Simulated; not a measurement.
# Screening in LaInO3 (Pnma)

How strongly does LaInO3 (Pnma) screen? Routes: perturbation theory, a sum over states and the RPA step of G0W0.

Program: an electronic-structure code. Level of theory: linear response on r2SCAN, plane waves, PAW. Results are calculated unless marked as measured.

## (1) Set-up

Symmetry: Pnma, No. 62, orthorhombic system. Conventional cell: a = 5.940 Å, b = 8.216 Å, c = 5.723 Å, α = 90.00°, β = 90.00°, γ = 90.00°. Nearest to La lie 8 O at 2.38 to 2.94 Å. In has 6 O at 2.16 to 2.17 Å nearest. O has 2 In at 2.17 Å and 2 La at 2.38 to 2.50 Å nearest. Nearest to O lie 2 In at 2.16 to 2.17 Å and 3 La at 2.40 to 2.94 Å. Farther neighbours and most contacts between anions are not listed.

Geometry: measured cell, ions relaxed with r2SCAN. The runs that relaxed it are not among those shown. Spin-orbit coupling is left out unless a step names it. The default PAW set here is soft_2. Its files were made with PBE.

## (2) Response to a homogeneous field

The response to a uniform field gives ε∞, a yardstick for the screening that GW builds on its mesh.

This step: dielectric response by perturbation theory, r2SCAN, plane waves, PAW.

Contents of input.yaml:

```yaml
crystal:
  lattice:
    - [5.9404, 0.0, 0.0]
    - [0.0, 8.2158, 0.0]
    - [0.0, 0.0, 5.7229]
  atoms:
    - { symbol: La, position: [0.9463878551, 0.25, 0.0153056088] }
    - { symbol: La, position: [0.5536121449, 0.75, 0.5153056088] }
    - { symbol: La, position: [0.4463878551, 0.25, 0.4846943912] }
    - { symbol: La, position: [0.0536121449, 0.75, 0.9846943912] }
    - { symbol: In, position: [0.0, 0.0, 0.5] }
    - { symbol: In, position: [0.5, 0.0, 0.0] }
    - { symbol: In, position: [0.5, 0.5, 0.0] }
    - { symbol: In, position: [0.0, 0.5, 0.5] }
    - { symbol: O, position: [0.044381747, 0.25, 0.6126999622] }
    - { symbol: O, position: [0.455618253, 0.75, 0.1126999622] }
    - { symbol: O, position: [0.544381747, 0.25, 0.8873000378] }
    - { symbol: O, position: [0.955618253, 0.75, 0.3873000378] }
    - { symbol: O, position: [0.1980525852, 0.0593550044, 0.195575952] }
    - { symbol: O, position: [0.3019474148, 0.9406449956, 0.695575952] }
    - { symbol: O, position: [0.6980525852, 0.4406449956, 0.304424048] }
    - { symbol: O, position: [0.8019474148, 0.5593550044, 0.804424048] }
    - { symbol: O, position: [0.8019474148, 0.9406449956, 0.804424048] }
    - { symbol: O, position: [0.6980525852, 0.0593550044, 0.304424048] }
    - { symbol: O, position: [0.3019474148, 0.5593550044, 0.695575952] }
    - { symbol: O, position: [0.1980525852, 0.4406449956, 0.195575952] }
kpoints:
  mp_grid: { grid: [4, 4, 4] }
hamiltonian:
  xc: r2scan
scf:
  occupations: { method: fixed }
dielectric: {}
```

Command:

```bash
$ dft run input.yaml --threads 8 --pin off --max-ram 55296MiB --backend cuda --events-out ev --progress --plain --runs-dir out --devices 1 --max-vram 24GiB
```

Numbers of over 12 decimals in the logs are rounded to 6 here.

Log:

```text
GPUs: using 1 of 1 available (devices: 1).
Engine: dft, x86_64-unknown-linux-gnu
Pseudopotentials: kind: paw
Pseudopotential: La, paw, valence charge 11, recommended cutoff 500 eV (meta_gga), La.paw
Pseudopotential: In, paw, valence charge 13, recommended cutoff 500 eV (meta_gga), In.paw
Pseudopotential: O, paw, valence charge 6, recommended cutoff 500 eV (meta_gga), O.paw
Functional definition: r2SCAN
  parameter k0 = 0.174
  parameter k1 = 0.065
  parameter a1 = 4.9479
  exchange = r2scan_x(k0 = k0, k1 = k1, a1 = a1)
  correlation = r2scan_c
device memory: the entry about to start is reckoned to put 9.7 GiB on a device that reports 78.6 GiB free (of which the cap on the GPU budget leaves the run 24.0 GiB)
GPU FFT provider: cuFFT
GPU libraries: cuBLAS 13.8.2, cuFFT 12.4.0, cuSOLVER 12.3.4
Crystal: 20 atoms, lattice volume = 279.307 Å³
Basis set: ecut = 500 eV, 7101 PW (Γ), exchange–correlation on 192×240×192 points (64 copies of the dense FFT grid, shifted against one another)
Bands: 104, of which v1, the nominal top of the filled ones, is band 84 counted from 1 (83 counted from 0)
Symmetry: 8 space group operations
k-points: 36 of 64 (irreducible under 1 space group operation, time reversal used)
Non-local potential: La, projectors of the file, l = 0: 3, l = 1: 2, l = 2: 2, l = 3: 3
Non-local potential: In, projectors of the file, l = 0: 2, l = 1: 2, l = 2: 2, l = 3: 2
Non-local potential: O, projectors of the file, l = 0: 2, l = 1: 2, l = 2: 1
PAW form: soft (Blöchl's): semilocal exchange-correlation on the pseudo side does not see the compensation charge
PAW frozen core: La, regenerated for the run's functional (the file was generated under x = pbe(κ = 0.804, μ = 0.219515), c = pbe(β = 0.066725))
PAW frozen core: In, regenerated for the run's functional (the file was generated under x = pbe(κ = 0.804, μ = 0.219515), c = pbe(β = 0.066725))
PAW frozen core: O, regenerated for the run's functional (the file was generated under x = pbe(κ = 0.804, μ = 0.219515), c = pbe(β = 0.066725))
PAW one-centre angular grid: La, 974 points (default); XC on 160 Gauss nodes
PAW one-centre angular grid: In, 590 points (default); XC on 289 of its mesh's 2783 points in the sphere
PAW one-centre angular grid: O, 302 points (default); XC on 160 Gauss nodes
Initial density: superposition of atomic densities (neutral atoms: chi_scale 0, normalization atom), corrected by the library's trained network
Initial wavefunctions: pseudopotential atomic-orbital guess
GPU buffer pool allocated for 138240 grid points (all kernels)
GPU transforms: local potential: pruned to the plane-wave sphere, on 45×60×45; band sums: pruned to the plane-wave sphere, on 48×60×48
Functional: x = r2scan, c = r2scan; τ floored in thin density (d = 2e-4 eV/Å³)
SCF iter   1: F=—  HF=-54353.340459 eV  |F-HF|=—  |Δ(HF+E_count)|=         —  Δρ=1.28e-2  dr2=5.28e-1  dr2_τ=7.53e-1  ethr=1.77e-3  ⟨swp⟩=4.6  Hψ=13121  notcnv=0  defer=602
preconditioner: auto → Resta (q_TF=auto, 2.507 Å⁻¹)  ε∞=4.7  [insulator: Δε(μ)=3.625 eV  Ē_g=14.652 eV  n_scr=74 (ndim 8)  ℏωp=28.1 eV  f_vac=0.000  ε∞_Penn≈4.7]
SCF iter   2: F=—  HF=-54353.743824 eV  |F-HF|=—  |Δ(HF+E_count)|=   4.03e-1  Δρ=6.12e-3  dr2=7.12e-2  dr2_τ=1.06e-2  ethr=3.15e-4  ⟨swp⟩=3.5  Hψ=7449  notcnv=0  defer=628
SCF iter   3: F=—  HF=-54353.732109 eV  |F-HF|=—  |Δ(HF+E_count)|=   1.17e-2  Δρ=1.85e-3  dr2=6.34e-3  dr2_τ=7.17e-4  ethr=4.24e-5  ⟨swp⟩=4.5  Hψ=6815  notcnv=0  defer=637
SCF iter   4: F=—  HF=-54353.731716 eV  |F-HF|=—  |Δ(HF+E_count)|=   3.93e-4  Δρ=5.36e-4  dr2=4.20e-4  dr2_τ=8.26e-5  ethr=3.77e-6  ⟨swp⟩=3.8  Hψ=6453  notcnv=0  defer=640
SCF iter   5: F=—  HF=-54353.731814 eV  |F-HF|=—  |Δ(HF+E_count)|=   9.83e-5  Δρ=2.48e-4  dr2=1.42e-4  dr2_τ=2.33e-5  ethr=2.50e-7  ⟨swp⟩=2.0  Hψ=6353  notcnv=0  defer=636
SCF iter   6: F=—  HF=-54353.731799 eV  |F-HF|=—  |Δ(HF+E_count)|=   1.55e-5  Δρ=5.32e-5  dr2=6.20e-6  dr2_τ=7.22e-7  ethr=8.44e-8  ⟨swp⟩=2.0  Hψ=6194  notcnv=0  defer=634
SCF iter   7: F=—  HF=-54353.732173 eV  |F-HF|=—  |Δ(HF+E_count)|=   3.74e-4  Δρ=2.27e-5  dr2=1.44e-6  dr2_τ=1.03e-7  ethr=3.69e-9  ⟨swp⟩=2.2  Hψ=6736  notcnv=0  defer=620
SCF iter   8: F=—  HF=-54353.732173 eV  |F-HF|=—  |Δ(HF+E_count)|=   1.12e-7  Δρ=4.18e-6  dr2=4.91e-8  dr2_τ=1.44e-9  ethr=8.56e-10  ⟨swp⟩=2.0  Hψ=6197  notcnv=0  defer=620
SCF iter   9: F=—  HF=-54353.732173 eV  |F-HF|=—  |Δ(HF+E_count)|=  8.66e-10  Δρ=7.41e-7  dr2=1.70e-9  dr2_τ=4.65e-11  ethr=2.92e-11  ⟨swp⟩=2.0  Hψ=6193  notcnv=0  defer=619
SCF iter  10: F=-54353.732173 eV  HF=-54353.732173 eV  |F-HF|=2.18e-11  |Δ(HF+E_count)|=  1.46e-11  Δρ=1.07e-7  dr2=2.83e-11  dr2_τ=2.56e-12  ethr=1.00e-12  ⟨swp⟩=11.4  Hψ=17875  notcnv=0
SCF 1 converged in 10 iterations: F = -54353.732173 eV  dr2 = 2.83e-11
  greatest PAW one-centre occupation: 0.991 electrons in one spin orbital (limit 2), on the In atom at site 7 (counted from 0), in its partial waves of l = 2
the response reads at least the filled bands of the reference SCF and the lowest empty band at each k-point, and that SCF's band table does not vouch for those bands. The notice of the band table in this run's record says why
device memory: the entry about to start is reckoned to put 0.1 GiB (of the 0.5 GiB reckoned in all, the device holds 0.4 GiB already) on a device that reports 78.1 GiB free (of which the cap on the GPU budget leaves the run 23.6 GiB)
device memory: the entry about to start is reckoned to put 15.8 GiB (of the 16.2 GiB reckoned in all, the device holds 0.4 GiB already) on a device that reports 78.1 GiB free (of which the cap on the GPU budget leaves the run 23.6 GiB)
DFPT response loops at Γ: preconditioner auto → Resta (q_TF=auto, 2.507 Å⁻¹)  ε∞=4.1 (no band partly filled); β = 1.00, the filter's whole step (`scf.mixing.beta` (0.50) is not read by the response loops at its default; to damp them type it under 1.00, their step now; it binds the ground state too); Broyden in place of MSR1
── the response to a field inside a basis, on 6×4×6 k-points: an SCF that follows is theirs, and a resumed run solves both again ──
device memory: the entry about to start is reckoned to put 2.1 GiB on a device that reports 77.9 GiB free (of which the cap on the GPU budget leaves the run 23.5 GiB)
GPU FFT provider: cuFFT
GPU libraries: cuBLAS 13.8.2, cuFFT 12.4.0, cuSOLVER 12.3.4
Bands: 85, of which v1, the nominal top of the filled ones, is band 84 counted from 1 (83 counted from 0)
k-points: 18 of 144
Initial density: handed on by an earlier stage of this run
Initial wavefunctions: pseudopotential atomic-orbital guess (no wavefunctions were taken with the density)
GPU buffer pool allocated for 138240 grid points (all kernels)
GPU transforms: band sums: pruned to the plane-wave sphere, on 48×60×48
Eigensolver: Dense (18 Hₖ)
SCF iter   1: F=—  HF=-54353.219495 eV  |F-HF|=—  |Δ(HF+E_count)|=         —  Δρ=4.61e-4  dr2=1.39e-4  dr2_τ=2.05e-4  ethr=1.00e-1
preconditioner: auto → Resta (q_TF=auto, 2.507 Å⁻¹)  ε∞=5.4  [insulator: Δε(μ)=3.826 eV  Ē_g=13.435 eV  n_scr=74 (ndim 8)  ℏωp=28.1 eV  f_vac=0.000  ε∞_Penn≈5.4]
SCF iter   2: F=—  HF=-54353.219630 eV  |F-HF|=—  |Δ(HF+E_count)|=   1.34e-4  Δρ=2.28e-4  dr2=3.42e-5  dr2_τ=1.35e-5  ethr=8.25e-8
SCF iter   3: F=—  HF=-54353.219679 eV  |F-HF|=—  |Δ(HF+E_count)|=   4.87e-5  Δρ=8.11e-5  dr2=1.02e-5  dr2_τ=2.17e-6  ethr=2.04e-8
SCF iter   4: F=—  HF=-54353.219678 eV  |F-HF|=—  |Δ(HF+E_count)|=   5.67e-7  Δρ=1.59e-5  dr2=4.50e-7  dr2_τ=5.95e-8  ethr=6.08e-9
SCF iter   5: F=-54353.219678 eV  HF=-54353.219678 eV  |F-HF|=1.44e-8  |Δ(HF+E_count)|=   1.10e-7  Δρ=4.17e-6  dr2=2.66e-8  dr2_τ=2.93e-9  ethr=2.68e-10
SCF 1 converged in 5 iterations: F = -54353.219678 eV  dr2 = 2.66e-8
  greatest PAW one-centre occupation: 0.990 electrons in one spin orbital (limit 2), on the In atom at site 5 (counted from 0), in its partial waves of l = 2
device memory: the entry about to start is reckoned to put 0.1 GiB (of the 0.3 GiB reckoned in all, the device holds 0.2 GiB already) on a device that reports 77.7 GiB free (of which the cap on the GPU budget leaves the run 23.3 GiB)
device memory: the entry about to start is reckoned to put 12.1 GiB on a device that reports 77.8 GiB free (of which the cap on the GPU budget leaves the run 23.5 GiB)
DFPT response loops at Γ: preconditioner auto → Resta (q_TF=auto, 2.507 Å⁻¹)  ε∞=4.0 (no band partly filled); β = 1.00, the filter's whole step (`scf.mixing.beta` (0.50) is not read by the response loops at its default; to damp them type it under 1.00, their step now; it binds the ground state too); Broyden in place of MSR1
SCF converged after 10 iterations
Free energy (F): -54353.732173 eV
Harris-Foulkes:  -54353.732173 eV  (|F-HF|=2.18e-11)
Internal energy: -54353.732173 eV  (E = F + TS)
E sigma→0 (E₀):  -54353.732173 eV
Fermi energy:    9.788918 eV
--- Per-component energies (eV) ---
  E_band       = 17.133412
  E_kinetic    = 3874.578731
  E_local      = -8966.186277  (includes V_loc(G=0)·N_el)
  E_nonlocal   = 2439.026590
  E_hartree    = 3428.829540
  E_xc         = -2215.799467
  E_vxc        = -2339.097696  (∫ρ·V_xc dr)
  E_paw        = -40438.657887  (= ΣΔE_a)
  E_vpaw       = -1991.103648  (= ΣTr[D̂ρ^β])
  E_aug_tail   = 0.012090  (compensation charges beyond the density's cutoff)
  E_vtau       = 142.244556  (kinetic-family band-sum trace: ∫τ·v_τ [+ j·A + Jᵃ·Aᵃ] dr)
  E_ewald      = -12479.288434
  E_core_change = 3.752942  (= ΣΔE_core)
  E_smearing   = -0.000000  (= −TS)
  E_closure    = 0.000000  (closes the sum)
  Σ components = -54353.732173   (vs F -54353.732173, Δ=0.00e0)
--- Band table (eV; the first three rows and the last of 36) ---
  k-point 0: bands = [... 80 lower, 9.3826, 9.4944, 9.6436, 9.7889, 13.3446, 15.1289, 15.1812, 15.2351, ... 16 higher]
  k-point 1: bands = [... 80 lower, 9.3487, 9.4314, 9.5329, 9.5714, 13.8627, 15.1501, 15.1597, 15.1787, ... 16 higher]
  k-point 2: bands = [... 80 lower, 9.3857, 9.3857, 9.4545, 9.4545, 14.8942, 14.8942, 15.1955, 15.1955, ... 16 higher]
  k-point 35: bands = [... 80 lower, 9.5233, 9.5233, 9.5233, 9.5233, 15.2331, 15.2331, 15.2331, 15.2331, ... 16 higher]
--- Dielectric response (ions clamped): 3 representative field directions + reference, inside a basis on a mesh of 144 k-points (Σ response iterations 18) ---
  ε∞ (high-frequency dielectric tensor):
        4.508580    -0.000000    -0.000000
       -0.000000     4.382052     0.000000
       -0.000000     0.000000     4.525564
  Born effective charges Z* (e; rows j = field, columns β = displacement):
    site 0:
         4.26960    0.00000    0.15324
         0.00000    3.85525    0.00000
         0.33251    0.00000    4.34158
    site 1:
         4.26960    0.00000   -0.15324
         0.00000    3.85525    0.00000
        -0.33251    0.00000    4.34158
    site 2:
         4.26960    0.00000   -0.15324
         0.00000    3.85525    0.00000
        -0.33251    0.00000    4.34158
    site 3:
         4.26960    0.00000    0.15324
         0.00000    3.85525    0.00000
         0.33251    0.00000    4.34158
    site 4:
         3.38498    0.13877    0.10037
         0.06830    3.37119   -0.08062
         0.10454   -0.09035    3.34675
    site 5:
         3.38498    0.13877   -0.10037
         0.06830    3.37119    0.08062
        -0.10454    0.09035    3.34675
    site 6:
         3.38498   -0.13877   -0.10037
        -0.06830    3.37119   -0.08062
        -0.10454   -0.09035    3.34675
    site 7:
         3.38498   -0.13877    0.10037
        -0.06830    3.37119    0.08062
         0.10454    0.09035    3.34675
    site 8:
        -2.30542    0.00000    0.45048
         0.00000   -2.53506   -0.00000
         0.46471    0.00000   -2.77904
    site 9:
        -2.30542    0.00000   -0.45048
        -0.00000   -2.53506   -0.00000
        -0.46471   -0.00000   -2.77904
    site 10:
        -2.30542    0.00000   -0.45048
        -0.00000   -2.53506   -0.00000
        -0.46471   -0.00000   -2.77904
    site 11:
        -2.30542    0.00000    0.45048
         0.00000   -2.53506   -0.00000
         0.46471    0.00000   -2.77904
    site 12:
        -2.67458    0.19516    0.04922
[...]
site 13:
[...]
site 14:
[...]
site 15:
[...]
site 16:
        -2.67458    0.19516    0.04922
         0.27226   -2.34569    0.00186
         0.02471    0.00357   -2.45465
    site 17:
        -2.67458    0.19516   -0.04922
         0.27226   -2.34569   -0.00186
        -0.02471   -0.00357   -2.45465
    site 18:
        -2.67458   -0.19516   -0.04922
        -0.27226   -2.34569    0.00186
        -0.02471    0.00357   -2.45465
    site 19:
        -2.67458   -0.19516    0.04922
        -0.27226   -2.34569   -0.00186
         0.02471   -0.00357   -2.45465
  Z* charge neutrality: 1.411e-2 e pre-enforcement
  solved inside a basis spanned on kpoints, on 6×4×6 k-points, taken by the longest dipole's decay: ε∞ is read to err by 2.2e-2, Z* by 8.0e-2 e (field_mesh: kpoints solves on kpoints); Z* is corrected for what the basis lacks
```

It took 48 s on 1 × NVIDIA H100 80GB HBM3 with 8 threads of AMD EPYC 7R13 (Zen 3), shared host; peak memory 7.5 GiB; 4 min of CPU time.

Reading the cycles: dr2 is the Hartree energy of the density residual (eV), the measure of convergence; HF is the Harris–Foulkes estimate of the energy, which meets the free energy F at convergence.

Numbers from this step:

```
stated error of ε∞ : 0.022
```

One over ε∞ averages 0.22, near the quarter of exact exchange in PBE0.

High-frequency dielectric tensor:

```
4.51 0.00 0.00
0.00 4.38 0.00
0.00 0.00 4.53
```

Born effective charge (e), principal values of the symmetric part by kind of site:

```tsv
atom	atoms with these values	low	middle	high	mean
La1	4	3.86	4.06	4.55	4.16
In5	4	3.17	3.44	3.49	3.37
O9	4	-3.06	-2.54	-2.03	-2.54
O13	8	-2.80	-2.45	-2.22	-2.49
```

In full for In5:

```
 3.38  0.14  0.10
 0.07  3.37 -0.08
 0.10 -0.09  3.35
```

(Part 1 of 2 ends here.)

[Paths, hosts, dates, memory and timing lines, banners, echoed tables and standing remarks are left out of the program output.]

[Logs are printed without paths, hosts, clocks, repeated set-up lines and the standing remarks that a program may print on its own settings, such as how far it seeks lower states.]

[Runs of the session that timed out or met a known fault of the program may be left out.]

[Cells called generated may have been cut or substituted from an entry of the Crystallography Open Database or the Materials Project.]

[Hosts, paths, dates, database ids (printed as entryN), source tags and the programs' standing remarks are cut or masked in the printed files.]
